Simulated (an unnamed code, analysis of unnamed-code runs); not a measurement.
# Vibrations at C_As in AlAs (F-43m)

Aim: the vibrational modes that C_As brings to AlAs (F-43m) at charge −1. Model: a cell of 64 host atoms with 1 As taken out and 1 C put in, relaxed beforehand.

Main program and level: unnamed code; plane-wave PAW DFT, PBE; finite-displacement force constants among the atoms nearest to a defect, the others at rest.

### Step 1. Starting point

The cell holds 64 atoms: 32 Al, 31 As and 1 C. Cell: a = 11.456 Å, b = 11.456 Å, c = 11.456 Å, α = 90.0°, β = 90.0°, γ = 90.0°. It derives from AlAs (space group F-43m). Nearest the centre at fractional (0.375, 0.375, 0.375): C8 at 0.00 Å, Al34 at 2.04 Å, Al57 at 2.04 Å, Al12 at 2.04 Å, Al19 at 2.04 Å, As37 at 3.95 Å, As38 at 3.95 Å, As46 at 3.95 Å. The cell carries charge −1.

The cell's shortest repeat is 11.5 Å.

### Step 2. Vibrational modes, charge −1

Displacing only the atoms next to the defect is far cheaper than the whole cell and serves for modes that stay there; each atom costs up to six self-consistent solves.

The 17 atoms nearest to the defect's light atom are displaced in turn, the others stay at rest.

phon.qm1/input.yaml

```yaml
crystal:
  lattice:
    - [11.45576723, 0.0, 0.0]
    - [0.0, 0.0, -11.45576723]
    - [0.0, 11.45576723, 0.0]
  atoms:
    - { symbol: Al, position: [-7.29858e-05, 0.00031088993, 0.00028092807] }
    - { symbol: Al, position: [0.00192445106, 0.25029623775, 0.25024417126] }
    - { symbol: Al, position: [0.24990227163, 0.00231711097, 0.25026394891] }
    - { symbol: Al, position: [0.24991661369, 0.25029872373, 0.00227259666] }
    - { symbol: As, position: [0.13091605862, 0.13131409966, 0.37670236675] }
    - { symbol: As, position: [0.13091950881, 0.37674140339, 0.13125394292] }
    - { symbol: As, position: [0.37635276627, 0.13129648961, 0.13126077872] }
    - { symbol: C, position: [0.37471663448, 0.37512081512, 0.3750652407] }
    - { symbol: Al, position: [0.00269633479, 0.00307548877, 0.49903061218] }
    - { symbol: Al, position: [0.00268486135, 0.25114567484, 0.74711693528] }
    - { symbol: Al, position: [0.25076643427, 0.00307788402, 0.74710848471] }
    - { symbol: Al, position: [0.27183837516, 0.27223862354, 0.47795605744] }
    - { symbol: As, position: [0.12531680949, 0.12569647329, 0.87491548256] }
    - { symbol: As, position: [0.13091894533, 0.3734828703, 0.61888951458] }
    - { symbol: As, position: [0.37309509929, 0.13131435893, 0.61887372266] }
    - { symbol: As, position: [0.37473368985, 0.37511721278, 0.87507534336] }
    - { symbol: Al, position: [0.0026869245, 0.4990668127, 0.00303065987] }
    - { symbol: Al, position: [0.00268067876, 0.74715091437, 0.25112971606] }
    - { symbol: Al, position: [0.27184197925, 0.47799538048, 0.2721720405] }
    - { symbol: Al, position: [0.25076220157, 0.7471548481, 0.00303583023] }
    - { symbol: As, position: [0.1309248209, 0.61891685407, 0.37344711854] }
    - { symbol: As, position: [0.12530758049, 0.87494578516, 0.12567279982] }
    - { symbol: As, position: [0.3730958159, 0.61892318356, 0.13126476645] }
    - { symbol: As, position: [0.37473376468, 0.87511801748, 0.37507138193] }
    - { symbol: Al, position: [0.00193311985, 0.49992914697, 0.49989871398] }
    - { symbol: Al, position: [-7.468546e-05, 0.74991800877, 0.74987229335] }
    - { symbol: Al, position: [0.24991291087, 0.49993413763, 0.74787823131] }
    - { symbol: Al, position: [0.24992588967, 0.74791294421, 0.49988978049] }
    - { symbol: As, position: [0.1253091339, 0.62453068906, 0.87523761413] }
    - { symbol: As, position: [0.12532216748, 0.8752729332, 0.62448312819] }
    - { symbol: As, position: [0.37635931828, 0.61891626428, 0.61888493476] }
    - { symbol: As, position: [0.37472395546, 0.87511440648, 0.87508079709] }
    - { symbol: Al, position: [0.49869608858, 0.00307085402, 0.00303612598] }
    - { symbol: Al, position: [0.47758977754, 0.27222191007, 0.27218304685] }
    - { symbol: Al, position: [0.7467639905, 0.00307732967, 0.25112315918] }
    - { symbol: Al, position: [0.74676036499, 0.25116385968, 0.00303564616] }
    - { symbol: As, position: [0.6185283812, 0.13131207889, 0.37344506709] }
    - { symbol: As, position: [0.61852753152, 0.37347808598, 0.13127597418] }
    - { symbol: As, position: [0.87455531523, 0.12569997503, 0.12565690841] }
    - { symbol: As, position: [0.87473234429, 0.37511980352, 0.37507047329] }
    - { symbol: Al, position: [0.49954849392, 0.00231416749, 0.49989858193] }
    - { symbol: Al, position: [0.49954458467, 0.25030648152, 0.74786260029] }
    - { symbol: Al, position: [0.74952635415, 0.00031980094, 0.7498805938] }
    - { symbol: Al, position: [0.74753243041, 0.25029921511, 0.49988863918] }
    - { symbol: As, position: [0.62413582956, 0.12570908136, 0.87523597679] }
    - { symbol: As, position: [0.61854061568, 0.37674678191, 0.61887457923] }
    - { symbol: As, position: [0.87489170626, 0.12569554916, 0.62448449784] }
    - { symbol: As, position: [0.87472576513, 0.37511365491, 0.87507025934] }
    - { symbol: Al, position: [0.49955043582, 0.49992633305, 0.00228295636] }
    - { symbol: Al, position: [0.49954818422, 0.74791556231, 0.25025241066] }
    - { symbol: Al, position: [0.74751955046, 0.49993250799, 0.25025523938] }
    - { symbol: Al, position: [0.74954141872, 0.74991440737, 0.00027168847] }
    - { symbol: As, position: [0.61852654092, 0.6189250627, 0.37670519636] }
    - { symbol: As, position: [0.62415269293, 0.87527566424, 0.12565906381] }
    - { symbol: As, position: [0.87489494359, 0.62452308041, 0.12566259716] }
    - { symbol: As, position: [0.87472236716, 0.87511452835, 0.37508339234] }
    - { symbol: Al, position: [0.47760767768, 0.47799131201, 0.47795518284] }
    - { symbol: Al, position: [0.49868142351, 0.74714450716, 0.74712220736] }
    - { symbol: Al, position: [0.74676620061, 0.49907764786, 0.74711071813] }
    - { symbol: Al, position: [0.74675433932, 0.74715688422, 0.49903537933] }
    - { symbol: As, position: [0.62414493183, 0.62452572678, 0.87491770316] }
    - { symbol: As, position: [0.62413582711, 0.87494926987, 0.62450275734] }
    - { symbol: As, position: [0.87456212268, 0.62453191882, 0.62448349378] }
    - { symbol: As, position: [0.87473317344, 0.87511947422, 0.87507259504] }
  host:
    repeats: [2, 2, 2]
    atoms:
      - { symbol: Al, position: [0.0, 0.0, 0.0] }
      - { symbol: Al, position: [0.0, 0.5, 0.5] }
      # ... 6 more atoms of the perfect host
total_charge: -1
basis:
  ecutwfc: 420
  xc_grid: 2
hamiltonian:
  xc: pbe
kpoints:
  mp_grid: { grid: [1, 1, 1] }
scf:
  occupations: { method: fermi_dirac, width: 0.01 }
  max_iter: 60
output: {}
checkpoint:
  read: "../qm1.relax_smeared.run"
  write: "../phon.qm1.run"
  compress: false
  write_wavefunctions: false
  write_every: 100000
phonons:
  supercell: [1, 1, 1]
  displaced_sites: [4, 5, 6, 7, 11, 13, 14, 18, 20, 22, 30, 33, 36, 37, 45, 52, 56]
```

Launch:

```sh
> dft run input.yaml --threads 8 --pin off --max-ram 14131MiB --backend cpu --events-out ev --progress --plain --runs-dir out
```

Numbers of over 12 decimals in the logs are rounded to 6 here.

Output:

```text
[... repeated set-up lines and file paths are left out, and long positions are rounded to six places ...]
Warning: at least one further symmetry operation maps every atom of the structure, as the run holds it, onto an atom to within 2.47e-5 (fractional), and is not used: no operation is sought that the atoms, as the run holds them, miss by more than 2.00e-5, [...]
Engine: dft, aarch64-unknown-linux-gnu
Pseudopotentials: kind: paw
Pseudopotential: Al, paw, valence charge 3, recommended cutoff 420 eV (normal), Al.paw
Pseudopotential: As, paw, valence charge 15, recommended cutoff 420 eV (normal), As.paw
Pseudopotential: C, paw, valence charge 4, recommended cutoff 420 eV (normal), C.paw
Functional definition: PBE
  parameter kappa = 0.804
  parameter beta = 0.066725
  exchange = pbe_x(kappa = kappa, mu = beta*pi^2/3)
  correlation = pbe_c(beta = beta)
Crystal: 64 atoms, lattice volume = 1503.393 Å³
Basis set: ecut = 420 eV, 29423 PW (Γ), exchange–correlation on 160×160×160 points (8 copies of the dense FFT grid, shifted against one another)
Bands: 347, of which v1, the nominal top of the filled ones, is band 283 counted from 1 (282 counted from 0)
Symmetry: 1 space group operations
k-points: 1
Non-local potential: Al, projectors of the file, l = 0: 2, l = 1: 2, l = 2: 1
Non-local potential: As, projectors of the file, l = 0: 2, l = 1: 2, l = 2: 3, l = 3: 1
Non-local potential: C, projectors of the file, l = 0: 2, l = 1: 2, l = 2: 1
PAW form: soft (Blöchl's): semilocal exchange-correlation on the pseudo side does not see the compensation charge
PAW one-centre angular grid: Al, 110 points (default); XC on 64 Gauss nodes
PAW one-centre angular grid: As, 590 points (default); XC on 64 Gauss nodes
PAW one-centre angular grid: C, 110 points (default); XC on 64 Gauss nodes
Initial density: read from a saved state, or passed on in memory by an earlier SCF of this step, an earlier step, the calling program or the single point that the run made first
Initial wavefunctions: those read from a saved state, or passed on in memory by an earlier step or the calling program
Functional: x = pbe(κ = 0.804, μ = 0.219515), c = pbe(β = 0.066725)
iter 1 solved again at ethr=3.48e-12 eV; its pass at ethr=3.10e-3 eV (dr2=1.97e-8 eV) is discarded
SCF iter   1: F=—  HF=-168010.218456 eV  |F-HF|=—  |Δ(HF+E_count)|=         —  Δρ=9.73e-7  dr2=1.96e-8  ethr=3.48e-12  ⟨swp⟩=2.0  Hψ=970  notcnv=0
preconditioner: auto → Resta (q_TF=auto, 2.318 Å⁻¹)  ε∞=4.5  [insulator: Δε(μ)=1.387 eV  Ē_g=8.239 eV  σ=0.010 eV  W_gap=1.00  n_scr=304 (ndim 8)  ℏωp=15.3 eV  f_vac=0.009  D(μ)=0.00/eV (n_scr^D=0)  ε∞_Penn≈4.5]
SCF iter   2: F=—  HF=-168010.218456 eV  |F-HF|=—  |Δ(HF+E_count)|=   7.77e-9  Δρ=6.21e-7  dr2=8.93e-9  ethr=3.47e-12  ⟨swp⟩=2.0  Hψ=424  notcnv=0
SCF iter   3: F=—  HF=-168010.218456 eV  |F-HF|=—  |Δ(HF+E_count)|=   8.61e-9  Δρ=2.46e-7  dr2=1.62e-9  ethr=1.58e-12  ⟨swp⟩=2.0  Hψ=475  notcnv=0
SCF iter   4: F=—  HF=-168010.218456 eV  |F-HF|=—  |Δ(HF+E_count)|=  5.24e-10  Δρ=6.67e-8  dr2=8.34e-11  ethr=1.00e-12  ⟨swp⟩=2.0  Hψ=433  notcnv=0
SCF iter   5: F=-168010.218456 eV  HF=-168010.218456 eV  |F-HF|=5.82e-11  |Δ(HF+E_count)|=  5.82e-11  Δρ=1.75e-8  dr2=9.87e-12  ethr=1.00e-12  ⟨swp⟩=4.0  Hψ=974  notcnv=0
SCF 1 converged in 5 iterations: F = -168010.218456 eV  dr2 = 9.87e-12
[...]
SCF 2 converged in 8 iterations: F = -168010.218428 eV  dr2 = 2.80e-12
[...]
SCF 3 converged in 8 iterations: F = -168010.218426 eV  dr2 = 7.50e-13
[...]
SCF 4 converged in 8 iterations: F = -168010.218429 eV  dr2 = 1.60e-12
[...]
SCF 5 converged in 8 iterations: F = -168010.218428 eV  dr2 = 1.03e-12
[...]
SCF 6 converged in 8 iterations: F = -168010.218426 eV  dr2 = 1.45e-12
[...]
SCF 7 converged in 8 iterations: F = -168010.218429 eV  dr2 = 8.43e-13
[...]
SCF 8 converged in 8 iterations: F = -168010.218429 eV  dr2 = 2.54e-12
[...]
SCF 9 converged in 8 iterations: F = -168010.218426 eV  dr2 = 7.57e-13
[...]
SCF 10 converged in 8 iterations: F = -168010.218426 eV  dr2 = 1.47e-12
[...]
SCF 11 converged in 8 iterations: F = -168010.218428 eV  dr2 = 9.04e-13
[...]
SCF 12 converged in 8 iterations: F = -168010.218429 eV  dr2 = 1.59e-12
[...]
SCF 13 converged in 8 iterations: F = -168010.218428 eV  dr2 = 1.05e-12
[...]
SCF 14 converged in 8 iterations: F = -168010.218428 eV  dr2 = 2.53e-12
[...]
SCF 99 converged in 8 iterations: F = -168010.218429 eV  dr2 = 9.63e-13
[...]
SCF 100 converged in 8 iterations: F = -168010.218426 eV  dr2 = 1.42e-12
[...]
SCF 101 converged in 8 iterations: F = -168010.218428 eV  dr2 = 8.53e-13
[...]
SCF 102 converged in 8 iterations: F = -168010.218428 eV  dr2 = 1.92e-12
[...]
SCF 103 converged in 8 iterations: F = -168010.218429 eV  dr2 = 9.42e-13
SCF converged after 5 iterations
Free energy (F): -168010.218456 eV
Harris-Foulkes:  -168010.218456 eV  (|F-HF|=5.82e-11)
Internal energy: -168010.218456 eV  (E = F + TS)
E sigma→0 (E₀):  -168010.218456 eV
Fermi energy:    6.622246 eV
--- Per-component energies (eV) ---
  E_band       = -8458.905749
  E_kinetic    = 4018.853678
  E_local      = -67034.212210  (includes V_loc(G=0)·N_el)
  E_nonlocal   = -20427.786186
  E_hartree    = 35690.586896
  E_xc         = -3768.850412
  E_vxc        = -3435.981830  (∫ρ·V_xc dr)
  E_paw        = -71963.296765  (= ΣΔE_a)
  E_vpaw       = 7039.046742  (= ΣTr[D̂ρ^β])
  E_aug_tail   = 0.000209  (compensation charges beyond the density's cutoff)
  E_ewald      = -44525.513668
  E_smearing   = -0.000000  (= −TS)
  E_closure    = 0.000000  (closes the sum)
  E_deformation_potential = -12.347313  (in the stress; not in F)
  Σ components = -168010.218456   (vs F -168010.218456, Δ=0.00e0)
--- Forces (eV/Å), atoms counted from 1 ---
  atom   1  Al    -0.00003862    -0.00029726     0.00011564
  atom   2  Al    -0.00053550     0.00023201     0.00005668
  [... 4 atoms left out ...]
  atom   7  As     0.00015410     0.00079503    -0.00060273
  atom   8  C      0.00045231     0.00023438     0.00086865
  [... 3 atoms left out ...]
  atom  12  Al    -0.00045903     0.00022020     0.00036492
  [... 6 atoms left out ...]
  atom  19  Al    -0.00077078     0.00045552    -0.00092697
  [... 14 atoms left out ...]
  atom  34  Al     0.00096221     0.00020662     0.00010927
  [... 2 atoms left out ...]
  atom  37  As    -0.00031940    -0.00000492    -0.00031636
  atom  38  As    -0.00034409     0.00041244     0.00015839
  [... 7 atoms left out ...]
  atom  46  As    -0.00062945    -0.00045453    -0.00024088
  [... 6 atoms left out ...]
  atom  53  As    -0.00023154     0.00005992     0.00082945
  [... 3 atoms left out ...]
  atom  57  Al     0.00031150     0.00008232    -0.00078891
  [... 7 atoms left out ...]
  max |Σ_I F_I| component: 1.35e-7 eV/Å
--- Band table (eV) ---
  k-point 0: bands = ["-28.5185", "-28.5185", "-28.5184", "-28.5118", [... 339 left out ...] "11.3886", "11.4520", "11.4521", "11.4521"]
--- Phonons: 102 displaced members + reference (amplitude 0.0025 Å, Σ member SCF iterations 816) ---
  symmetry images taken by strict's conditions (phonons.symmetry_images: auto; settled by no image being taken that strict refuses)
  force constants formed among 17 of 64 sites (As 4, As 5, As 6, C 7, Al 11, As 13, As 14, Al 18, As 20, As 22, As 30, Al 33, As 36, As 37, As 45, As 52, Al 56); the other 47 at rest. The modes move the named sites alone.
  the frequencies, the zero-point energy and the sums are of the block with the acoustic sum rule laid on its rows. Row sums over every site: 7.3e-5 eV/Å² at the most
  transpose residual: 6.1e-5 eV/Å²
  largest component of a force at the reference: 9.6e-4 eV/Å on a named site, 8.9e-4 eV/Å on a site at rest
  frequencies among the named sites at Γ of the cell (cm⁻¹): 125.40 125.41 125.41 130.83 130.83 130.83 143.57 143.58 155.56 155.56 155.57 175.99 176.00 176.00 177.44 179.14 179.14 179.80 180.58 180.58 180.59 183.88 183.88 183.88 190.94 190.94 190.94 191.72 [...]
  unstable modes among the named sites: 0
  frequencies as built, with no sum rule (cm⁻¹): 125.40 125.40 125.41 130.83 130.83 130.83 143.57 143.58 155.56 155.56 155.56 175.99 176.00 176.00 177.44 179.14 179.14 179.80 180.58 180.58 180.59 183.88 183.88 183.88 190.94 190.94 190.94 191.72 191.73 191.73 [...]
  zero-point energy: 0.707224 eV/cell   skipped modes (ω ≤ 0): 0
  not written: the harmonic force-constant file, the file of eigenvectors (these modes' are written with the force constants), the density of states and the dispersion, which are of every site
```

Elapsed: 20 min, on 8 threads of Arm Neoverse N1, shared host; peak memory 2.1 GiB.

Frequencies (cm⁻¹): 125, 125, 125, 131, 131, 131, 144, 144, 156, 156, 156, 176, 176, 176, 177, 179, 179, 180, 181, 181, 181, 184, 184, 184, 191, 191, 191, 192, 192, 192, 194, 194, 194, 198, 198, 198, 245, 245, 245, 275, 275, 275, 306, 306, 307, 307, 307, 393, 581, 581, 581.

The highest modes, neighbours within 0.3 cm⁻¹ together, with the atoms that hold the largest share of the mass-weighted motion:

```
mode (cm⁻¹)  modes   mostly on  share
        581      3          C8   0.83
        393      1  4 Al atoms   0.96
        307      3  4 Al atoms   0.89
        306      2  4 Al atoms   0.88
        275      3  4 Al atoms   0.81
```

Displacements in the mode at 581 cm⁻¹ (one member of the set), the longest set to 1:

```
atom      x      y      z
  C8   0.49   0.74   0.46
Al19  -0.13  -0.15  -0.13
Al57  -0.08  -0.09   0.02
Al12   0.02  -0.09  -0.07
Al34  -0.04  -0.03  -0.04
```

The same force constants with one atom's mass changed (harmonic; one of equivalent atoms and modes; a selection: the three modes with most weight on each atom were tried, and rows pass where the shift fits the atom's share).

```
atom  mass (u)  new mass (u)  mode (cm⁻¹)  with the new mass (cm⁻¹)  old over new
  C8    12.011        13.003          581                       562         1.033
  C8    12.011        14.003          581                       546         1.065
```

### Step 3. What came out

- atoms displaced: 17
- highest modes: 581 (3 modes), 393, 307 (3 modes), 306 (2 modes) cm⁻¹
- highest mode lies on: C8, share 0.83

What this shows: The highest mode among the displaced atoms lies at 581 cm⁻¹, with a share of 0.83 on C8. More than 3 % above the host's highest zone-centre mode (382 cm⁻¹, from a linear-response run of the host's unit cell, which may be at another functional or a lower cutoff, so it is good to some per cent) lie 581 cm⁻¹ (3 modes, C8). A mode above the host's spectrum can't spread into the crystal, and holding atoms can only lower the highest mode, so that one is local unless the host has higher modes off the zone centre. In the relaxed cell the nearest neighbours of C8 are Al19 at 2.04 Å, Al12 at 2.04 Å and Al57 at 2.04 Å. Limits: harmonic modes at zero temperature, the far atoms held, one cell of 64 atoms sampled at the zone centre, and PBE's own bond lengths, which move frequencies by a few per cent.

[Logs are printed without paths, hosts, clocks, repeated set-up lines and the standing remarks that a program may print on its own settings, such as how far it seeks lower states.]

[Hosts, paths, dates, database ids (printed as entryN), source tags and the programs' standing remarks are cut or masked in the printed files.]

[For some hosts the program warned that the k-mesh of the response run may be too coarse for force constants and the static dielectric constant; such warnings are not shown here.]
